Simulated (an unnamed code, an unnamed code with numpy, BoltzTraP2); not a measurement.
# Band extrema and thermoelectric coefficients of TlAgF2 (invented, alpha-NaFeO2 type), part 3 of 4

Aim: where do the bands of TlAgF2 (invented, alpha-NaFeO2 type) have their extrema, how heavy are electrons and holes, and what Seebeck coefficient follows?

unnamed code; DFT LDA, scalar-relativistic, plane waves, PAW.

So far, gap on the ground-state mesh (eV): step 2 (a first look on a coarse mesh) 0.561; step 3 (rough relaxation) 1.04; step 4 (relaxing the structure) 1.07; step 5 (tighter thresholds) 1.07. The relaxed cell has a = 3.884, c = 14.203 Å (conventional setting).

## 9. Curvature at the band edges

The curvature is taken from levels at small steps around each extremum, in 13 directions and at two step lengths.

input.yaml reads:

```yaml
crystal:
  lattice:
    - [1.9422069662, 1.1213337148, 4.7344603617]
    - [-1.9422069662, 1.1213337148, 4.7344603617]
    - [0.0, -2.2426674296, 4.7344603617]
  atoms:
    - { symbol: Ag, position: [1.0, 0.0, 0.0] }
    - { symbol: Tl, position: [0.5, 0.5, 0.5] }
    - { symbol: F, position: [0.2700866875, 0.2700866875, 0.2700866875] }
    - { symbol: F, position: [0.7299133125, 0.7299133125, 0.7299133125] }
kpoints:
  mp_grid: { grid: [9, 9, 9] }
hamiltonian:
  xc: lda
scf:
  occupations: { method: gaussian, width: 0.01 }
  n_extra_bands: 10
output:
  eigenvalues: true
  eigenstates:
    kpoints:
      - [-0.5, -0.5, -0.5]
      - [-0.497527105, -0.502472895, -0.5]
      - [-0.498572274, -0.498572274, -0.502855453]
      - [-0.493971898, -0.493971898, -0.493971898]
      - [-0.497241844, -0.500739046, -0.50201911]
      - [-0.499260954, -0.502758156, -0.49798089]
      - [-0.493988887, -0.497486089, -0.495737488]
      - [-0.502513911, -0.506011113, -0.504262512]
      [... 151 more points cut here ...]
checkpoint:
  read: start.run
  write: ck
  compress: false
  write_wavefunctions: false
  write_every: 100000
```

Command:

```
$ dft run input.yaml --threads 2 --pin off --max-ram 5120MiB --backend cpu --events-out ev --progress --plain --runs-dir out
```

Numbers of over 12 decimals in the logs are rounded to 6 here.

Output:

```text
[...]
Crystal: 4 atoms, lattice volume = 61.866 Å³
Basis set: ecut = 420 eV, 1233 PW (Γ)
Bands: 33, of which v1, the nominal top of the filled ones, is band 23 counted from 1 (22 counted from 0)
Symmetry: 12 space group operations
[...]
k-points: 85 of 729
[...]
SCF iter   6: F=-20191.522833 eV  HF=-20191.522833 eV  |F-HF|=3.64e-12  |Δ(HF+E_count)|=  3.64e-12  Δρ=5.55e-10  dr2=1.45e-16  ethr=1.00e-12  ⟨swp⟩=1.0  Hψ=5950  notcnv=0
SCF 1 converged in 6 iterations: F = -20191.522833 eV  dr2 = 1.45e-16
[...]
SCF converged after 6 iterations
Free energy (F): -20191.522833 eV
[...]
Internal energy: -20191.522833 eV  (E = F + TS)
E sigma→0 (E₀):  -20191.522833 eV
Fermi energy:    9.519180 eV
[...]
--- Band table (eV; the first three rows and the last of 85) ---
  k-point 0: bands = [... 19 lower, 7.1042, 7.6862, 8.8606, 8.8606, 12.2799, 14.8097, 16.3296, 16.3296, ... 6 higher]
  k-point 1: bands = [... 19 lower, 7.1690, 7.6528, 8.6877, 8.8063, 12.5195, 14.1793, 16.3775, 16.5590, ... 6 higher]
  k-point 2: bands = [... 19 lower, 7.2727, 7.5791, 8.5456, 8.6860, 12.6994, 13.6346, 16.4396, 16.7367, ... 6 higher]
  k-point 84: bands = [... 19 lower, 7.2968, 7.6976, 8.7697, 8.8962, 10.3159, 16.2535, 17.4643, 18.7632, ... 6 higher]
```

The job ended after 8.8 s (2 threads of AMD EPYC 7R43, shared host; peak memory 0.48 GiB; 17 s of CPU time).

Numbers from this step:

- gap: 0.994 eV
- least direct gap at the extrema: 1.185 eV

Principal masses from central differences at 0.008 and 0.03 1/Å; none where several bands meet, where no mass tensor could be fitted or where the gap at the point is too small for a parabola. Band extrema:

```csv
band,point,k1,k2,k3,valleys in the zone,degeneracy,E - E_VBM (eV),direct gap there (eV),m1 (m_e),m2 (m_e),m3 (m_e),DOS mass of one valley (m_e),conductivity mass (m_e),non-parabolicity (1/eV)
conduction,T,-0.5,-0.5,-0.5,1,1,0.994,1.185,0.276,0.481,0.481,0.4,0.385,-
valence,"(0.35,0.35,0.57)",0.3469,0.3469,-0.4297,6,1,0,2.296,0.682,1.66,3.02,1.51,1.25,-
valence,Γ-S_0 0.68,0,0.24,-0.24,6,1,-0.0167,3.24,0.925,0.992,3.32,1.45,1.25,-
```

Cartesian directions of the cell. Directional masses, by row:

```csv
band,point,branch from the edge,offset from the edge (eV),m along 100 (m_e),m along 010 (m_e),m along 001 (m_e),m along 110 (m_e),m along 101 (m_e),m along 011 (m_e),m along 111 (m_e)
conduction,T,1,0,0.481,0.481,0.276,0.481,0.35,0.35,0.385
valence,"(0.35,0.35,0.57)",1,0,2.95,1.19,0.811,1.7,1.3,1.55,1.86
valence,Γ-S_0 0.68,1,0,0.951,0.978,3.13,0.942,1.28,1.38,1.09
```

The refined gap is 0.994 eV, 74 meV under the value on the ground-state mesh, which misses an extremum. Spin–orbit coupling is left out, and with these heavy atoms it can move the edges and change the masses.

## 10. Boltzmann transport at constant relaxation time

The bands are interpolated by star functions and summed on a fine mesh. With rigid bands and one relaxation time τ, the Seebeck coefficient is free of τ and the conductivities scale with it.

This step: DFT LDA, scalar-relativistic, plane waves, PAW (unnamed code with numpy post-processing).

Numbers from this step:

| Property | Result |
| --- | --- |
| hole density-of-states mass at 300 K | 7.54 m_e, all valleys |
| electron density-of-states mass at 300 K | 0.403 m_e, all valleys; rough where light |
| gap used | 0.994 eV |

Rigid bands, constant relaxation time; rows that the mesh does not resolve are left out; y agrees with x. Transport, by row, the first 40 of 48 rows:

```csv
T (K),"doping (cm^-3, + holes)",mu - E_VBM (eV),S x (uV/K),S z (uV/K),sigma/tau x (1/(Ω m s)),sigma/tau z (1/(Ω m s)),kappa_e/tau x (W/(m K s)),kappa_e/tau z (W/(m K s)),S² sigma/tau x (W/(m K² s)),S² sigma/tau z (W/(m K² s)),"R_H, B along z (cm³/C)",Lorenz number (1e-8 V²/K²),conductivity mass (m_e),minority/majority carriers,mean S with tau ~ 1/DOS (uV/K)
300,-1.00e21,1.787,-14,-12.6,4.74e19,6.75e19,3.46e14,4.93e14,9.33e9,1.07e10,-0.00624,2.43,0.521,5.00e-31,-5.4
300,-3.00e20,1.376,-28.6,-26.5,1.61e19,2.48e19,1.16e14,1.78e14,1.32e10,1.74e10,-0.0208,2.4,0.445,1.30e-23,-14.8
300,-1.00e20,1.181,-57.2,-54.8,5.58e18,9.12e18,3.88e13,6.29e13,1.83e10,2.74e10,-0.0624,2.31,0.417,7.40e-20,-35.7
300,-3.00e19,1.073,-112.8,-112.1,1.72e18,2.87e18,1.10e13,1.81e13,2.19e10,3.61e10,-0.208,2.11,0.402,1.60e-17,-80.6
300,-1.00e19,1.019,-187.5,-187.2,5.82e17,9.71e17,3.43e12,5.68e12,2.05e10,3.40e10,-0.624,1.96,0.396,3.90e-16,-147.9
300,-3.00e18,0.9785,-283.4,-283.1,1.75e17,2.92e17,9.92e11,1.65e12,1.41e10,2.34e10,-2.08,1.88,0.394,6.30e-15,-239.7
300,-1.00e18,0.9473,-375.7,-375.4,5.85e16,9.76e16,3.27e11,5.42e11,8.26e9,1.38e10,-6.26,1.86,0.394,6.30e-14,-330.5
300,-1.00e17,0.8865,-573,-572.7,5.85e15,9.76e15,3.25e10,5.39e10,1.92e9,3.20e9,-62.6,1.85,0.394,6.70e-12,-527.1
300,1.00e17,0.2212,972.4,936.6,1.77e15,1.99e15,9.68e9,8.69e9,1.68e9,1.75e9,59.5,1.69,1.53,6.70e-12,897.1
300,1.00e18,0.1617,774,738.2,1.77e16,1.99e16,9.68e10,8.69e10,1.06e10,1.08e10,5.95,1.69,1.53,6.70e-14,698.7
300,3.00e18,0.1332,679.4,643.6,5.32e16,5.97e16,2.90e11,2.61e11,2.45e10,2.47e10,1.98,1.69,1.53,7.40e-15,604.1
300,1.00e19,0.102,575.7,539.9,1.77e17,1.99e17,9.68e11,8.69e11,5.87e10,5.79e10,0.595,1.69,1.53,6.70e-16,500.6
300,3.00e19,0.0733,481.3,445.6,5.32e17,5.94e17,2.91e12,2.60e12,1.23e11,1.18e11,0.198,1.69,1.53,7.30e-17,406.6
300,1.00e20,0.0412,378.5,343.1,1.77e18,1.96e18,9.71e12,8.64e12,2.54e11,2.30e11,0.0596,1.7,1.54,6.30e-18,305.2
300,3.00e20,0.0101,286.3,251.7,5.31e18,5.69e18,2.93e13,2.56e13,4.35e11,3.60e11,0.0199,1.72,1.55,6.30e-19,216.4
300,1.00e21,-0.0302,190.3,157.7,1.76e19,1.72e19,9.93e13,8.22e13,6.37e11,4.28e11,0.00594,1.79,1.61,4.00e-20,127.2
600,-1.00e21,1.783,-27.7,-25.1,4.73e19,6.72e19,6.86e14,9.70e14,3.64e10,4.24e10,-0.00625,2.41,0.522,1.90e-15,-11.2
600,-3.00e20,1.37,-56.3,-52.8,1.60e19,2.45e19,2.21e14,3.38e14,5.08e10,6.82e10,-0.0208,2.3,0.448,1.90e-11,-31.1
600,-1.00e20,1.17,-106.5,-102.5,5.55e18,8.95e18,7.13e13,1.13e14,6.30e10,9.41e10,-0.0624,2.12,0.422,2.70e-9,-72.1
600,-3.00e19,1.048,-185.9,-183,1.70e18,2.79e18,2.02e13,3.22e13,5.87e10,9.35e10,-0.208,1.96,0.41,9.50e-8,-143.5
600,-1.00e19,0.972,-272.1,-269.7,5.70e17,9.42e17,6.54e12,1.05e13,4.22e10,6.85e10,-0.624,1.88,0.406,1.20e-6,-226.2
600,-3.00e18,0.903,-372.8,-370.5,1.72e17,2.84e17,1.94e12,3.10e12,2.38e10,3.89e10,-2.08,1.86,0.405,1.60e-5,-325.3
600,-1.00e18,0.8443,-466.5,-464.3,5.72e16,9.47e16,6.49e11,1.03e12,1.25e10,2.04e10,-6.24,1.86,0.404,1.50e-4,-418.6
600,-1.00e17,0.7251,-655.2,-657.1,5.83e15,9.63e15,1.24e11,1.52e11,2.50e9,4.16e9,-61,3.14,0.403,0.014,-615.1
600,1.00e17,0.5058,950.1,822.7,1.67e15,1.46e15,2.22e11,3.25e11,1.51e9,9.85e8,37.8,26.7,1.79,0.014,-730.8
600,1.00e18,0.3875,856.5,818,1.56e16,1.30e16,1.55e11,1.26e11,1.15e10,8.70e9,5.45,1.64,1.91,1.50e-4,663.7
600,3.00e18,0.3307,762.9,725.3,4.68e16,3.89e16,4.07e11,2.82e11,2.73e10,2.05e10,1.82,1.38,1.91,1.60e-5,683.4
600,1.00e19,0.2684,659.3,621.8,1.56e17,1.30e17,1.33e12,9.05e11,6.78e10,5.02e10,0.546,1.35,1.91,1.50e-6,593.5
600,3.00e19,0.2114,564.7,527.3,4.68e17,3.88e17,3.99e12,2.70e12,1.49e11,1.08e11,0.182,1.34,1.91,1.60e-7,500.3
600,1.00e20,0.1486,461.1,423.9,1.56e18,1.29e18,1.33e13,8.99e12,3.31e11,2.31e11,0.0545,1.35,1.92,1.50e-8,397.2
600,3.00e20,0.0902,367.1,330.1,4.65e18,3.80e18,3.98e13,2.68e13,6.27e11,4.14e11,0.0181,1.35,1.94,1.60e-9,304.1
600,1.00e21,0.0223,265.6,229.3,1.53e19,1.20e19,1.31e14,8.71e13,1.08e12,6.29e11,0.00534,1.37,1.99,1.30e-10,205.4
900,-1.00e21,1.777,-41.5,-37.7,4.72e19,6.68e19,1.01e15,1.42e15,8.14e10,9.48e10,-0.00625,2.37,0.525,4.00e-10,-16.6
900,-3.00e20,1.36,-82.3,-77.6,1.59e19,2.41e19,3.14e14,4.74e14,1.07e11,1.45e11,-0.0208,2.19,0.454,2.90e-7,-48.2
900,-1.00e20,1.149,-145.8,-140.6,5.49e18,8.73e18,1.01e14,1.55e14,1.17e11,1.73e11,-0.0625,2.01,0.429,1.30e-5,-103.9
900,-3.00e19,1.006,-234.6,-230,1.67e18,2.71e18,2.93e13,4.53e13,9.21e10,1.43e11,-0.208,1.91,0.419,2.80e-4,-187.5
900,-1.00e19,0.906,-323.3,-319.5,5.63e17,9.15e17,1.04e13,1.55e13,5.88e10,9.34e10,-0.622,1.97,0.416,0.003,-275.2
900,-3.00e18,0.8097,-411.6,-414.3,1.76e17,2.85e17,5.84e12,6.54e12,2.98e10,4.89e10,-1.98,3.18,-,0.034,-373.6
900,-1.00e18,0.7385,-429.1,-465.4,7.45e16,1.18e17,8.14e12,6.67e12,1.37e10,2.56e10,-4.45,9.54,-,0.21,-450
900,-1.00e17,0.6842,-307.9,-438.2,4.26e16,6.28e16,1.28e13,1.00e13,4.04e9,1.21e10,-6.61,26.8,-,0.84,-508.4
```

Mean of the diagonal. Table of Seebeck coefficient by p-type doping:

```csv
p-type doping (cm^-3),300 K (μV/K),600 K (μV/K),900 K (μV/K)
1.0e17,960,908,-298
1.0e18,762,844,64.1
3.0e18,667,750,535
1.0e19,564,647,657
3.0e19,469,552,589
1.0e20,367,449,488
3.0e20,275,355,394
1.0e21,179,254,291
```

The density of states has structure finer than the step of the table below, so its rows give means over 0.1 eV, whole bins alone (the curve runs from -1.5 to 2.48 eV). Peaks (eV: height): -1.38: 6.84, -0.96: 3.24, -0.38: 7.45, -0.20: 7.64.

Density of states against energy, zero at the valence-band maximum; means over each step:

```csv
energy (eV),density of states (states/eV/cell)
-1.4,6.48
-1.3,3.37
-1.2,2.46
-1.1,2.57
-1.0,2.80
-0.9,2.99
-0.8,2.57
-0.7,2.28
-0.6,2.44
-0.5,2.85
-0.4,5.58
-0.3,6.47
-0.2,7.16
-0.1,3.89
0.0,0.678
0.1,0
0.2,0
0.3,0
0.4,0
0.5,0
0.6,0
0.7,0
0.8,0
0.9,0
1.0,0.00975
1.1,0.0356
1.2,0.0525
1.3,0.0665
1.4,0.0809
1.5,0.0934
1.6,0.108
1.7,0.122
1.8,0.136
1.9,0.152
2.0,0.164
2.1,0.182
2.2,0.205
2.3,0.309
2.4,0.416
```

The hot, lightly doped rows show conduction by both carriers. Its onset is set by the gap, which a semilocal level does not get right.

Settings: bands on 18×18×18 points, 3255 star functions (5 a point), sums on 108×108×108; no shift of the gap.

The thermal density-of-states mass of electrons, 0.40 mₑ, agrees with 0.4 mₑ from the curvature and the valley count.

## 11. The same bands in BoltzTraP2

BoltzTraP2 reads the same dense bands, as an independent check.

This step: DFT LDA, scalar-relativistic, plane waves, PAW; rigid bands, constant relaxation time (BoltzTraP2 26.3.1).

Command:

```
$ btp2 -vv -n 2 interpolate -m 10 -e -0.1 -E 0.1 boltztrap.boltztrap
$ btp2 -vv -n 2 integrate interpolation.bt2 200:900:200
```

Output:

```text
[... loader messages cut ...]
INFO    │ successfully loaded a VASP calculation
INFO    │ Fermi energy: 0.348487
INFO    │ Number of independent second-order linear response tensors: 2
INFO    │ Nvalence (before BANDANA) = 46.0
INFO    │ BANDANA output
INFO    │ 17 0.217227 0.264045 True
INFO    │ 18 0.256719 0.270290 True
INFO    │ 19 0.258540 0.272173 True
INFO    │ 20 0.270810 0.294300 True
INFO    │ 21 0.288475 0.325622 True
INFO    │ 22 0.305649 0.330188 True
INFO    │ 23 0.366779 0.482236 True
INFO    │ Nvalence (after BANDANA chops off low and high lying bands) = 12.0
INFO    │ there are 580 irreducible k points in the input
INFO    │ 5800 irreducible k points have been requested
INFO    │ 12 unique rotations
INFO    │ 69600 total k points in the sphere
INFO    │ 6065 irreducible k points have been generated
INFO    │ the interpolation took 3 s
INFO    │ about to save the results to <dir>
INFO    │ saving the results took 0.405 s
INFO    │ successfully loaded a BT2 calculation
INFO    │ Fermi energy: 0.348487
INFO    │ sucessfully loaded interpolation.bt2
INFO    │ rebuilding the bands took 2.52 s
INFO    │ computing the DOS took 1.01 s
INFO    │ smoothing the DOS took 0.00141 s
INFO    │ Temperatures: [200. 400. 600. 800.]
INFO    │ Fermi level from DFT: 0.348487
INFO    │ Refined Fermi level: 0.348544
INFO    │ Intrinsic chemical potential for each T: [0.34854358 0.34854358 0.34854358 0.34854358]
INFO    │ Chemical potentials: [0.24048425 0.24080067 0.2411171  0.24143352 0.24174995 0.24206637
INFO    │  ...
INFO    │ computing the FD moments took 0.485 s
INFO    │ trace output file: interpolation.trace
INFO    │ conductivity/seebeck output file: interpolation.condtens
INFO    │ Hall coefficient output file: interpolation.halltens
INFO    │ JSON output file: interpolation.btj
```

Wall time 14 s (2 threads); peak memory 0.78 GiB; 17 s of CPU time.

(Continued in part 4 of 4.)

[Launcher and loader lines and one remark on files are left out of these logs.]

[Logs are printed without paths, hosts, clocks, repeated set-up lines and the standing remarks that a program may print on its own settings, such as how far it seeks lower states.]

[Hosts, paths, dates, database ids (printed as entryN), source tags and the programs' standing remarks are cut or masked in the printed files.]
